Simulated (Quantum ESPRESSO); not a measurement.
## Grüneisen parameters and expansion of CdF2 (Fm-3m)

Which modes of CdF2 drive its thermal expansion?

Method: DFT PBE, scalar-relativistic, plane waves, SSSP efficiency pseudopotentials, in Quantum ESPRESSO 7.5.

**1. Starting point**

Symmetry: Fm-3m, No. 225, cubic system. The conventional cell has a = 5.388 Å, b = 5.388 Å, c = 5.388 Å, α = 90.00°, β = 90.00°, γ = 90.00°. Cd has 8 F at 2.33 Å nearest. F has 4 Cd at 2.33 Å nearest. Farther neighbours and most contacts between anions are not listed.

**2. Probe on a coarse mesh**

Before spending time, one coarse run tells the gap and the pressure of the starting cell.

probe.in reads:

```
&CONTROL
  calculation = 'scf'
  prefix      = 'x'
  outdir      = './tmp'
  pseudo_dir  = './pseudo'
  tprnfor     = .true.
  tstress     = .true.
  verbosity   = 'high'
/
&SYSTEM
  ibrav       = 0
  nat         = 3
  ntyp        = 2
  ecutwfc     = 60.0
  ecutrho     = 480.0
  occupations = 'smearing'
  smearing    = 'gaussian'
  degauss     = 0.01
/
&ELECTRONS
  conv_thr         = 1.0d-07
  mixing_beta      = 0.7
  electron_maxstep = 100
/
ATOMIC_SPECIES
 Cd    112.4140  Cd.upf
 F      18.9984  F.upf
CELL_PARAMETERS angstrom
     0.000000000    2.694000000    2.694000000
     2.694000000    0.000000000    2.694000000
     2.694000000    2.694000000    0.000000000
ATOMIC_POSITIONS crystal
 Cd     0.000000000   0.000000000   0.000000000
 F      0.250000000   0.250000000   0.250000000
 F      0.750000000   0.750000000   0.750000000
K_POINTS automatic
 6 6 6 0 0 0
```

Started as:

```sh
$ OMP_NUM_THREADS=1 mpirun -n 8 pw.x -nk 8 -in probe.in > probe.out
```

The log of the run:

```text
Program PWSCF v.7.5

     This program is part of the open-source Quantum ESPRESSO suite
     for quantum simulation of materials; please cite
         "P. Giannozzi et al., J. Phys.:Condens. Matter 21 395502 (2009);
         "P. Giannozzi et al., J. Phys.:Condens. Matter 29 465901 (2017);
         "P. Giannozzi et al., J. Chem. Phys. 152 154105 (2020);
     in publications or presentations arising from this work. More details at

     file Cd.upf: wavefunction(s)  4D renormalized
     Message from routine setup:
     using ibrav=0 with symmetry is DISCOURAGED, use correct ibrav instead

     G-vector sticks info
     --------------------
     sticks:   dense  smooth     PW     G-vecs:    dense   smooth      PW
     Sum        1723     847    253                47183    16529    2733

     Using Slab Decomposition

     bravais-lattice index     =            0
     lattice parameter (alat)  =       7.1997  a.u.
     unit-cell volume          =     263.8878 (a.u.)^3
     number of atoms/cell      =            3
     number of atomic types    =            2
     number of electrons       =        26.00
     number of Kohn-Sham states=           17
     kinetic-energy cutoff     =      60.0000  Ry
     charge density cutoff     =     480.0000  Ry
     scf convergence threshold =      1.0E-07
     mixing beta               =       0.7000
     number of iterations used =            8  plain     mixing
     Exchange-correlation=  SLA  PW   PBX  PBC
                           (   1   4   3   4   0   0   0)

     celldm(1)=   7.199651  celldm(2)=   0.000000  celldm(3)=   0.000000
     celldm(4)=   0.000000  celldm(5)=   0.000000  celldm(6)=   0.000000

     crystal axes: (cart. coord. in units of alat)
               a(1) = (   0.000000   0.707107   0.707107 )
               a(2) = (   0.707107   0.000000   0.707107 )
               a(3) = (   0.707107   0.707107   0.000000 )

     reciprocal axes: (cart. coord. in units 2 pi/alat)
               b(1) = ( -0.707107  0.707107  0.707107 )
               b(2) = (  0.707107 -0.707107  0.707107 )
               b(3) = (  0.707107  0.707107 -0.707107 )

     PseudoPot. # 1 for Cd read from file:
     ./pseudo/Cd.upf
     Pseudo is Ultrasoft + core correction, Zval = 12.0
     Using radial grid of 1239 points,  6 beta functions with:
                l(1) =   0
                l(2) =   0
                l(3) =   1
                l(4) =   1
                l(5) =   2
                l(6) =   2
     Q(r) pseudized with 0 coefficients

     PseudoPot. # 2 for F  read from file:
     ./pseudo/F.upf
     Pseudo is Ultrasoft, Zval =  7.0
     Using radial grid of  799 points,  4 beta functions with:
                l(1) =   0
                l(2) =   0
                l(3) =   1
                l(4) =   1
     Q(r) pseudized with  8 coefficients,  rinner =    0.950   0.950   0.950

     atomic species   valence    mass     pseudopotential
     Cd               12.00   112.41400     Cd( 1.00)
     F                 7.00    18.99840     F ( 1.00)

     48 Sym. Ops., with inversion, found

                                    s                        frac. trans.

      isym =  1     identity

 cryst.   s( 1) = (     1          0          0      )
                  (     0          1          0      )
                  (     0          0          1      )

 cart.    s( 1) = (  1.0000000 -0.0000000  0.0000000 )
                  ( -0.0000000  1.0000000  0.0000000 )
                  ( -0.0000000  0.0000000  1.0000000 )

      isym =  2     180 deg rotation - cart. axis [0,0,1]

 cryst.   s( 2) = (     0          1         -1      )
                  (     1          0         -1      )
                  (     0          0         -1      )

 cart.    s( 2) = ( -1.0000000  0.0000000  0.0000000 )
                  (  0.0000000 -1.0000000  0.0000000 )
                  (  0.0000000 -0.0000000  1.0000000 )

      isym =  3     180 deg rotation - cart. axis [0,1,0]

 cryst.   s( 3) = (     0         -1          1      )
                  (     0         -1          0      )
                  (     1         -1          0      )

 cart.    s( 3) = ( -1.0000000 -0.0000000 -0.0000000 )
                  (  0.0000000  1.0000000 -0.0000000 )
                  (  0.0000000  0.0000000 -1.0000000 )

      isym =  4     180 deg rotation - cart. axis [1,0,0]

 cryst.   s( 4) = (    -1          0          0      )
                  (    -1          0          1      )
                  (    -1          1          0      )

 cart.    s( 4) = (  1.0000000  0.0000000 -0.0000000 )
                  ( -0.0000000 -1.0000000 -0.0000000 )
                  ( -0.0000000 -0.0000000 -1.0000000 )

      isym =  5     180 deg rotation - cart. axis [1,1,0]

 cryst.   s( 5) = (    -1          0          1      )
[...]
cart.    s( 5) = ( -0.0000000  1.0000000 -0.0000000 )
[...]
isym =  6     180 deg rotation - cart. axis [1,-1,0]

 cryst.   s( 6) = (     0         -1          0      )
[...]
cart.    s( 6) = (  0.0000000 -1.0000000 -0.0000000 )
[...]
isym =  7      90 deg rotation - cart. axis [0,0,-1]

 cryst.   s( 7) = (     0          1          0      )
[...]
cart.    s( 7) = (  0.0000000  1.0000000  0.0000000 )
[...]
isym =  8      90 deg rotation - cart. axis [0,0,1]

 cryst.   s( 8) = (     1          0         -1      )
[...]
cart.    s( 8) = ( -0.0000000 -1.0000000  0.0000000 )
[...]
isym =  9     180 deg rotation - cart. axis [1,0,1]

 cryst.   s( 9) = (    -1          1          0      )
[...]
cart.    s( 9) = (  0.0000000  0.0000000  1.0000000 )
[...]
isym = 10     180 deg rotation - cart. axis [-1,0,1]

 cryst.   s(10) = (     0          0         -1      )
[...]
cart.    s(10) = ( -0.0000000  0.0000000 -1.0000000 )
[...]
isym = 11      90 deg rotation - cart. axis [0,1,0]

 cryst.   s(11) = (     0          0          1      )
[...]
cart.    s(11) = ( -0.0000000 -0.0000000  1.0000000 )
[...]
isym = 12      90 deg rotation - cart. axis [0,-1,0]

 cryst.   s(12) = (     1         -1          0      )
[...]
cart.    s(12) = (  0.0000000 -0.0000000 -1.0000000 )
[...]
isym = 13     180 deg rotation - cart. axis [0,1,1]

 cryst.   s(13) = (     1          0          0      )
[...]
-15.7517 -15.6830  -0.6500  -0.6500   0.3317   0.3317   0.5149   1.7423
     2.2312   2.6675   2.6675   4.1678   4.1678  11.6935  13.6686  19.0197
    19.0197

     occupation numbers
     1.0000   1.0000   1.0000   1.0000   1.0000   1.0000   1.0000   1.0000
     1.0000   1.0000   1.0000   1.0000   1.0000   0.0000   0.0000   0.0000
     0.0000

          k = 0.2357 0.0000-0.0000 (  2061 PWs)   bands (ev):

[...]
17.6668

     occupation numbers
[...]
0.0000

          k = 0.3536 0.1179-0.1179 (  2059 PWs)   bands (ev):

[...]
18.2697

     occupation numbers
[...]
0.0000

          k =-0.2357-0.4714 0.4714 (  2070 PWs)   bands (ev):

[...]
18.9191

     occupation numbers
[...]
0.0000

          k =-0.1179-0.3536 0.3536 (  2071 PWs)   bands (ev):

[...]
18.9974

     occupation numbers
[...]
0.0000

          k = 0.0000-0.2357 0.2357 (  2071 PWs)   bands (ev):

[...]
occupation numbers
[...]
k = 0.4714 0.0000-0.0000 (  2064 PWs)   bands (ev):

[...]
occupation numbers
[...]
k =-0.1179-0.5893 0.5893 (  2074 PWs)   bands (ev):

[...]
occupation numbers
[...]
k =-0.0000-0.4714 0.4714 (  2079 PWs)   bands (ev):

[...]
occupation numbers
[...]
k =-0.7071 0.0000 0.0000 (  2068 PWs)   bands (ev):

[...]
18.7964

     occupation numbers
[...]
0.0000

          k =-0.2357-0.4714 0.7071 (  2071 PWs)   bands (ev):

[...]
18.2115

     occupation numbers
[...]
0.0000

          k =-0.1179-0.3536 0.5893 (  2072 PWs)   bands (ev):

   -15.7095 -15.6923  -0.4813  -0.2710   0.0772   0.1739   0.3302   1.1250
     2.1371   2.8093   3.0436   4.0027   4.4176  12.3059  14.8405  16.8320
    17.7046

     occupation numbers
     1.0000   1.0000   1.0000   1.0000   1.0000   1.0000   1.0000   1.0000
     1.0000   1.0000   1.0000   1.0000   1.0000   0.0000   0.0000   0.0000
     0.0000

          k =-0.7071 0.2357 0.0000 (  2090 PWs)   bands (ev):

   -15.7626 -15.6267  -0.5712  -0.0046   0.0543   0.1109   0.2763   1.1278
     1.9152   2.3231   3.6964   3.9344   4.5172  12.5759  15.1808  16.1185
    17.3416

     occupation numbers
     1.0000   1.0000   1.0000   1.0000   1.0000   1.0000   1.0000   1.0000
     1.0000   1.0000   1.0000   1.0000   1.0000   0.0000   0.0000   0.0000
     0.0000

     the Fermi energy is     6.1605 ev

!    total energy              =    -219.64092083 Ry
     estimated scf accuracy    <       0.00000006 Ry
     smearing contrib. (-TS)   =      -0.00000000 Ry
     internal energy E=F+TS    =    -219.64092083 Ry

     The total energy is F=E-TS. E is the sum of the following terms:
     one-electron contribution =     -69.68404372 Ry
     hartree contribution      =      57.74332208 Ry
     xc contribution           =     -61.77566154 Ry
     ewald contribution        =    -145.92453765 Ry

     convergence has been achieved in   8 iterations

     Forces acting on atoms (cartesian axes, Ry/au):

     atom    1 type  1   force =     0.00000000    0.00000000   -0.00000000
     atom    2 type  2   force =     0.00000000    0.00000000    0.00000000
     atom    3 type  2   force =    -0.00000000   -0.00000000   -0.00000000
     The non-local contrib.  to forces
     atom    1 type  1   force =     0.00000000   -0.00000000   -0.00000000
     atom    2 type  2   force =     0.00000000    0.00000000    0.00000000
     atom    3 type  2   force =     0.00000000    0.00000000    0.00000000
     The ionic contribution  to forces
     atom    1 type  1   force =    -0.00000000   -0.00000000   -0.00000000
     atom    2 type  2   force =     0.00000000    0.00000000   -0.00000000
     atom    3 type  2   force =    -0.00000000    0.00000000   -0.00000000
     The local contribution  to forces
     atom    1 type  1   force =    -0.00000000    0.00000000    0.00000000
     atom    2 type  2   force =     0.00000000    0.00000000    0.00000000
     atom    3 type  2   force =     0.00000000    0.00000000    0.00000000
     The core correction contribution to forces
     atom    1 type  1   force =    -0.00000000   -0.00000000    0.00000000
     atom    2 type  2   force =     0.00000000    0.00000000    0.00000000
     atom    3 type  2   force =     0.00000000    0.00000000    0.00000000
     The Hubbard contrib.    to forces
     atom    1 type  1   force =     0.00000000    0.00000000    0.00000000
     atom    2 type  2   force =     0.00000000    0.00000000    0.00000000
     atom    3 type  2   force =     0.00000000    0.00000000    0.00000000
     The SCF correction term to forces
     atom    1 type  1   force =     0.00000000   -0.00000000   -0.00000000
     atom    2 type  2   force =    -0.00000000    0.00000000    0.00000000
     atom    3 type  2   force =     0.00000000   -0.00000000   -0.00000000

     Total force =     0.000000     Total SCF correction =     0.000000

     Computing stress (Cartesian axis) and pressure

          total   stress  (Ry/bohr**3)                   (kbar)     P=       60.89
   0.00041390  -0.00000000  -0.00000000           60.89       -0.00       -0.00
  -0.00000000   0.00041390  -0.00000000           -0.00       60.89       -0.00
  -0.00000000  -0.00000000   0.00041390           -0.00       -0.00       60.89

     kinetic stress (kbar)  28260.23     -0.00      0.00
                               -0.00  28260.23      0.00
                                0.00      0.00  28260.23

     local   stress (kbar)  -2035.05     -0.00      0.00
                               -0.00  -2035.05      0.00
                                0.00      0.00  -2035.05

     nonloc. stress (kbar)  -2774.32      0.00      0.00
                                0.00  -2774.32     -0.00
                                0.00     -0.00  -2774.32

     hartree stress (kbar)  10729.73      0.00      0.00
                                0.00  10729.73      0.00
                                0.00      0.00  10729.73

     exc-cor stress (kbar)   7359.10     -0.00      0.00
                               -0.00   7359.10     -0.00
                                0.00     -0.00   7359.10

     corecor stress (kbar) -14363.44     -0.00     -0.00
                               -0.00 -14363.44     -0.00
                               -0.00     -0.00 -14363.44

     ewald   stress (kbar) -27115.36      0.00      0.00
                                0.00 -27115.36      0.00
                                0.00      0.00 -27115.36

     hubbard stress (kbar)      0.00      0.00      0.00
                                0.00      0.00      0.00
                                0.00      0.00      0.00

     DFT-D   stress (kbar)      0.00      0.00      0.00
[...]
XDM     stress (kbar)      0.00      0.00      0.00
[...]
dft-nl  stress (kbar)      0.00      0.00      0.00
                                0.00      0.00      0.00
                                0.00      0.00      0.00

     TS-vdW  stress (kbar)      0.00      0.00      0.00
                                0.00      0.00      0.00
                                0.00      0.00      0.00

     MDB     stress (kbar)      0.00      0.00      0.00
                                0.00      0.00      0.00
                                0.00      0.00      0.00

     3D-RISM stress (kbar)      0.00      0.00      0.00
                                0.00      0.00      0.00
                                0.00      0.00      0.00

     Writing all to output data dir ./tmp/x.save/ :
     XML data file, charge density, pseudopotentials, collected wavefunctions

   JOB DONE.
```

Wall time 3.3 s (8 MPI ranks of Arm Neoverse V2, shared host).

This step gave:

- volume per atom: 13.03 Å³
- pressure: 6.089 GPa
- gap on the k-mesh: 3.069 eV

The start is under 6.1 GPa at this level and looks like an insulator or semiconductor on this mesh.

(Continued in part 2 of 8.)

[Logs are printed without paths, hosts, clocks, repeated set-up lines and the standing remarks that a program may print on its own settings, such as how far it seeks lower states.]

[Hosts, paths, dates, database ids (printed as entryN), source tags and the programs' standing remarks are cut or masked in the printed files.]

[A step with changed settings may run another functional than the one named; its input shows which.]

[Of the runs on displaced cells, only some may be shown.]
